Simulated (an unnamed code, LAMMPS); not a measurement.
# How settings change the result for liquid Zn38Se23S15 at 2420 K (76 atoms), part 2 of 2

One fixed geometry of liquid Zn38Se23S15 at 2420 K (76 atoms) is solved on a ladder of settings. A setting counts as converged where the r.m.s. difference of forces stays under 1 % of the r.m.s. force.

unnamed code; Kohn-Sham DFT, PBE, PAW (set soft_2, large core), plane waves.

The cell: 38 Zn, 23 Se and 15 S. The starting topology of bonds comes from the classical model. Only the Γ point is sampled in the main run, in a cell whose shortest periodic width is 12 Å.

So far. Step 12 (Another try, on a changed input): The fault in the input: tetrahedra on support functions (support_functions.accuracy = "low", scf.occupations.method = "tetrahedron" and scf.occupations.width removed). The fix is to go back to the occupations of the reference. Step 13 (With scf.eigensolver.kind = "davidson"): Forces differ from the reference by 0.009 meV/Å r.m.s., 0.0012 % of their size, well within a tolerance of 1 %.

### Step 15. The reference in detail

With the settings judged, the reference run is read for its physics.

Length of the force by element:

```tsv
element	coordination	atoms	mean length of the force (eV/Å)	spread	least	most
S	all	15	1.29	0.645	0.380	2.66
Se	all	23	1.36	0.607	0.536	3.06
Zn	all	38	1.14	0.700	0.15	3.28
```

Intrinsic-atomic-orbital charges by element:

```tsv
element	coordination	atoms	mean charge (e)	spread	least	most
S	all	15	-1.04	0.138	-1.27	-0.826
Se	all	23	-0.939	0.181	-1.21	-0.539
Zn	all	38	0.977	0.177	0.433	1.25
```

Density of states as counts of states in windows of 1 eV (from the Fermi level), total and the larger projections:

```tsv
from (eV)	to (eV)	total	Zn d	Se p	S p	Zn s	Se s
-14	-13	22.5	0.5	0.3	0.2	2.4	14.5
-13	-12	34.6	0.8	0.6	0.3	1.9	18.7
-12	-11	16.2	0.5	0.3	0.2	0.5	5.4
-11	-9	0.0	0.0	0.0	0.0	0.0	0.0
-9	-8	0.8	0.8	0.0	0.0	0.0	0.0
-8	-7	186.0	175.8	4.9	2.7	2.0	0.3
-7	-6	194.9	188.3	2.2	1.7	1.4	0.6
-6	-5	28.5	4.6	8.8	5.4	8.2	0.7
-5	-4	34.4	2.6	13.8	9.0	7.2	0.7
-4	-3	39.2	1.9	18.3	12.9	3.8	0.7
-3	-2	41.6	1.6	20.8	14.1	2.5	0.5
-2	-1	44.9	1.2	22.3	15.3	3.2	0.5
-1	0	36.2	0.6	17.3	10.8	4.4	0.3
0	1	27.9	0.3	10.7	6.6	6.6	0.3
1	2	22.4	0.1	4.9	2.8	9.0	0.3
2	3	25.6	0.1	3.9	2.4	8.6	0.3
3	4	30.0	0.1	2.6	1.6	5.3	0.1
4	5	34.8	0.1	1.4	0.9	2.2	0.1
```

Between -15 and -14 eV lie 3 more states.

The levels nearest the highest filled one (over half full), pooled over k-points and spins:

```tsv
level less the highest filled one (eV)	occupation
-0.287	2
-0.214	2
-0.106	2
-0.0616	2
-0.0107	1.83
0	1.55
0.0234	0.574
0.049	0.045
0.118	0
0.215	0
0.24	0
0.347	0
```

Electrostatic potential energy in the ab plane at fractional z = 0.070, with atoms of Zn and Se and S within 0.2 Å of it. With pseudopotentials it is smooth inside the atoms' cores, unlike the true potential.

Ten even steps from '0' (-40 eV) to '9' (11 eV), each cell a mean:
```
2479999986446898400489999999999742
0268988899889999866899999889998620
2479987899999999999999985335899742
7899988899999999999999962002699987
9999999999999999999999973113799999
9999999999887899999999997667887789
9999999998754789999999999999841137
9999999999866889865579999999722226
9999999999999998520148999999863358
9999877899999998510137999999998899
9996100389999999854578987778999999
9984000079999999988899975336899999
9997201489999999999999975346899999
9999877899999999999999988778999999
8778999999999999999999999999999999
5446899999999999998899999999999998
5336899999999999864458998678999998
8778999999999999731026861003899999
9999999988999999731126840000699999
9999999888999999975568861003899999
9999999988899999999999998778999999
9999999987557999999999999999999999
9999999973113799877899999999999999
7899999962002688401489999999999987
```
Columns run along a (11.9 Å; values clipped at the 3rd and 97th percentile), rows up along b (11.9 Å). Atoms in or near the plane, at fractional coordinates: Zn at (0.56, 0.25), Zn at (0.76, 0.84), Zn at (0.54, 0.61), Zn at (0.99, 0.93), Zn at (0.32, 0.03), Se at (0.75, 0.22), Se at (0.16, 0.52), S at (0.91, 0.69).

ELF in the ab plane at fractional z = 0.070, with atoms of Zn and Se and S within 0.2 Å of it. It is the smooth field of the valence electrons, not physical close to the nuclei.

Values, 13 rows by 16 columns, each cell a mean:
```
0.08 0.26 0.54 0.58 0.28 0.15 0.32 0.76 0.76 0.76 0.25 0.12 0.19 0.24 0.20 0.08
0.12 0.33 0.73 0.80 0.44 0.10 0.11 0.29 0.39 0.23 0.13 0.12 0.08 0.18 0.17 0.11
0.15 0.15 0.39 0.36 0.27 0.59 0.55 0.13 0.05 0.11 0.16 0.12 0.07 0.27 0.49 0.39
0.42 0.09 0.15 0.15 0.63 0.87 0.78 0.30 0.12 0.13 0.11 0.10 0.28 0.73 0.54 0.78
0.30 0.22 0.39 0.26 0.35 0.63 0.52 0.20 0.06 0.11 0.15 0.07 0.29 0.79 0.67 0.78
0.13 0.70 0.60 0.67 0.35 0.09 0.12 0.15 0.09 0.14 0.24 0.19 0.16 0.26 0.35 0.21
0.20 0.74 0.31 0.65 0.68 0.12 0.02 0.13 0.26 0.28 0.24 0.17 0.13 0.23 0.50 0.41
0.23 0.35 0.62 0.56 0.25 0.04 0.02 0.19 0.43 0.30 0.14 0.17 0.17 0.25 0.53 0.50
0.17 0.16 0.14 0.11 0.19 0.14 0.05 0.14 0.23 0.19 0.19 0.45 0.50 0.21 0.12 0.25
0.24 0.21 0.19 0.27 0.42 0.32 0.11 0.16 0.07 0.07 0.45 0.58 0.48 0.69 0.17 0.27
0.37 0.25 0.18 0.20 0.23 0.20 0.09 0.17 0.14 0.16 0.54 0.62 0.49 0.72 0.18 0.24
0.07 0.05 0.14 0.32 0.27 0.20 0.19 0.34 0.44 0.29 0.17 0.45 0.48 0.22 0.06 0.06
0.14 0.11 0.12 0.24 0.10 0.03 0.27 0.70 0.73 0.78 0.25 0.05 0.17 0.23 0.20 0.15
```
Columns run along a (11.9 Å), rows up along b (11.9 Å). Atoms in or near the plane, at fractional coordinates: Zn at (0.56, 0.25), Zn at (0.76, 0.84), Zn at (0.54, 0.61), Zn at (0.99, 0.93), Zn at (0.32, 0.03), Se at (0.75, 0.22), Se at (0.16, 0.52), S at (0.91, 0.69).

Mean intrinsic-atomic-orbital charges: S -1.04, Se -0.94, Zn +0.98 e. Within 0.4 eV of the Fermi level the largest share is Se p (47 % of the projected weight).

### Step 16. Distances and neighbours

These statistics describe the geometry on which the runs were made.

Density 4.69 g/cm³, 22.30 Å³ an atom.

g(r), total and by pair (bins of 0.2 Å):

```tsv
r (Å)	total	Zn-Zn	Zn-Se	Zn-S	Se-Se	Se-S	S-S
2.10	0.15	0.00	0.16	0.50	0.00	0.00	0.00
2.30	0.62	0.35	1.18	0.87	0.00	0.00	0.00
2.50	1.83	0.59	2.95	3.82	0.00	0.29	0.00
2.70	1.56	0.64	2.55	2.84	0.00	0.51	0.00
2.90	1.21	0.76	1.66	1.54	0.57	1.16	0.68
3.10	1.17	1.34	1.29	1.25	0.80	0.41	1.89
3.30	1.05	0.77	0.84	0.44	2.33	2.17	1.14
3.50	0.93	1.14	0.56	0.78	1.26	1.60	0.51
3.70	0.97	1.23	0.51	0.51	2.05	1.28	1.74
3.90	1.09	1.67	0.87	0.54	1.51	0.91	1.61
4.10	1.04	0.73	0.92	0.98	1.05	1.76	2.10
4.30	0.81	1.17	0.46	0.77	0.96	0.96	0.67
4.50	0.98	1.34	0.68	0.93	1.26	1.07	0.29
4.70	0.95	1.21	0.98	0.91	0.46	0.72	1.10
4.90	1.00	0.94	1.15	0.99	1.07	0.81	0.76
5.10	1.05	0.90	1.18	0.95	0.57	1.58	0.93
5.30	0.94	0.83	0.93	1.27	0.45	1.04	0.83
5.50	0.99	0.80	1.12	0.86	0.93	1.10	1.59
5.70	1.05	0.94	1.19	1.42	0.86	0.72	0.18
5.90	1.06	0.86	1.26	1.12	1.02	0.96	0.85
```

Local excerpt of 12 atoms (numbers count through the whole input) about Zn15, which bears the longest force; x, y, z are measured from there.

```tsv
atom	x	y	z	distance (Å)	intrinsic-atomic-orbital charge (e)	Fx	Fy	Fz (eV/Å)
Zn15	0.00	0.00	0.00	0.00	0.87	1.61	-2.35	1.62
Se55	-1.38	1.51	-0.68	2.16	-0.92	-1.19	2.82	0.11
Se51	1.37	2.31	0.74	2.78	-0.91	0.70	0.16	-0.48
Se46	0.44	-1.18	-2.53	2.82	-1.07	0.30	-1.02	0.84
Zn33	-1.04	-1.23	2.42	2.91	0.67	0.00	0.08	-0.13
Zn4	2.38	-1.69	-0.45	2.96	0.76	-0.14	1.36	-0.59
Zn10	-3.00	0.16	-1.50	3.36	1.06	-1.07	-0.99	-0.32
S70	2.76	-0.80	1.95	3.48	-0.99	-0.10	-1.82	-0.64
Se39	-3.53	-1.19	0.60	3.78	-1.05	0.39	0.60	-0.82
Zn18	1.47	3.11	-1.90	3.93	0.99	0.31	-0.03	-0.31
Zn7	2.23	0.19	-3.33	4.02	0.87	-0.30	0.93	-0.04
S65	0.19	1.84	-3.57	4.03	-0.86	0.82	-0.42	0.22
```

### Step 17. Outcome

```json
{
 "free energy per atom": "-2617.7557 eV/atom",
 "pressure": "-1.087 GPa",
 "r.m.s. force component": "0.8115 eV/Å",
 "wall time of the 10 DFT runs": "13 min"
}
```

Tightening the reference moves its forces by 0.061 % with a cutoff of 600 eV, 12 % with the k-mesh 2×2×2 and 0.0016 % with the preset high at the same cutoff, so it isn't converged in k-sampling. Of the other numerical variants, scf.eigensolver.kind = "davidson" (0.0012 %), support functions medium (0.091 %) and support functions low (0.098 %) stay within 1 % of the reference. Among the changes of functional, dispersion, potentials or spin set against this reference, functional PBEsol moves the forces most, by 60 meV/Å r.m.s. (7.5 %). At 76 atoms the fastest of the runs at a preset level, support functions low, takes roughly 2.8 times the time of plane waves (whose run also made extra analyses, so the like-for-like ratio is larger), in 15 SCF cycles against 21. Differences between support functions and plane waves include what basis error the plane-wave run still has.

4 levels are partly filled, by over 2 % (at Γ alone): no clear gap opens at this level.

What to keep in mind: The force components of 0.81 eV/Å r.m.s. come partly from thermal motion and partly from the difference between the classical potential and DFT. The stress is far from hydrostatic: its diagonal is -0.7, 0.2, -2.8 GPa, compression counted positive. The pressure of a single frame lacks the kinetic term.

Wall times in the study that this comes from, which may hold more runs than are used here (Zn38Se23S15, 76 atoms), on shared hosts:

| program | run | level | k-mesh | cutoff | hardware | runs | wall time |
| --- | --- | --- | --- | --- | --- | --- | --- |
| unnamed code | SCF and DOS | PBE | 1×1×1 | 420 eV | 8 threads of Arm Neoverse V1 | 3 | 30 to 48 s each |
| unnamed code | SCF and DOS | PBEsol | 1×1×1 | 420 eV | 8 threads of Arm Neoverse V1 | 1 | 28 s |
| unnamed code | SCF and DOS | PBE | 2×2×2 | 420 eV | 8 threads of Arm Neoverse V1 | 1 | 4.5 min |
| unnamed code | SCF and DOS | PBE, medium-accuracy support functions | 1×1×1 | 420 eV | 8 threads of Arm Neoverse V1 | 1 | 98 s |
| unnamed code | SCF and DOS | PBE | 1×1×1 | 660 eV | 8 threads of Arm Neoverse V1 | 1 | 1.9 min |
| unnamed code | SCF and DOS | PBE+D3(BJ) | 1×1×1 | 420 eV | 8 threads of Arm Neoverse V1 | 1 | 28 s |
| unnamed code | SCF and DOS | PBE, low-accuracy support functions | 1×1×1 | 420 eV | 8 threads of Arm Neoverse V1 | 1 | 85 s |
| unnamed code | SCF and DOS | PBE | 1×1×1 | 600 eV | 8 threads of Arm Neoverse V1 | 1 | 44 s |

[Logs are printed without paths, hosts, clocks, repeated set-up lines and the standing remarks that a program may print on its own settings, such as how far it seeks lower states.]

[Hosts, paths, dates, database ids (printed as entryN), source tags and the programs' standing remarks are cut or masked in the printed files.]
